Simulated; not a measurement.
Computed results, one entry a study.

How much does Ir in Co(0001), 2x2 scatter?. The cell holds 64 atoms: 63 Co and 1 Ir. Its edges and angles: a = 5.011 Å, b = 5.011 Å, c = 32.714 Å, α = 90.0°, β = 90.0°, γ = 120.0°. It derives from Co. Regions: lead, 40 atoms (40 Co); scattering region, 24 atoms (23 Co and 1 Ir). The structure is stacked along c, and the current runs across the ab planes. The calculation used plane-wave DFT, PBE, PAW files, collinear spin; ballistic transport by layer matching (Landauer), zero bias; PAW set soft_1 (and 1 further level or step), with cutoff 420 eV, 5×5×1 k-mesh, Fermi-Dirac occupations, smearing width 0.1 eV, face Co(0001), defect Ir, site substitutional, lateral cell 2x2, PAW set soft 1, starting moments on Co, summing to 126 μB in one of its runs. The share of channels that pass, rigid is 0.864 and the area resistance, rigid is 0.0899 fΩ m². The resistivity per at.% from the area resistance, times 3/4, rigid is 1.32 µΩ cm. It took 1 run, 24 min in all on 4 threads of Arm Neoverse V1, shared host (the runs of this entry). The plane of defects adds 0.090 fΩ m². Scaled to one atomic per cent that is 1.8 µΩ cm as it stands and 1.3 with the factor 3/4 for isotropic scattering on a spherical Fermi surface. These are rough estimates of the dilute value, not bounds. One Ir in each 2x2 cell reflects 14 % of the lead's channels. The run is spin-polarised, with a total moment of 104.95 μB a cell (absolute 115.14). The program's warnings: slots ram shed. Spin-orbit coupling is left out, which matters for Ir. One magnetic start was tried, and the two spins conduct in parallel without mixing.

[Hosts, paths, dates, database ids (printed as entryN), source tags and the programs' standing remarks are cut or masked in the printed files.]
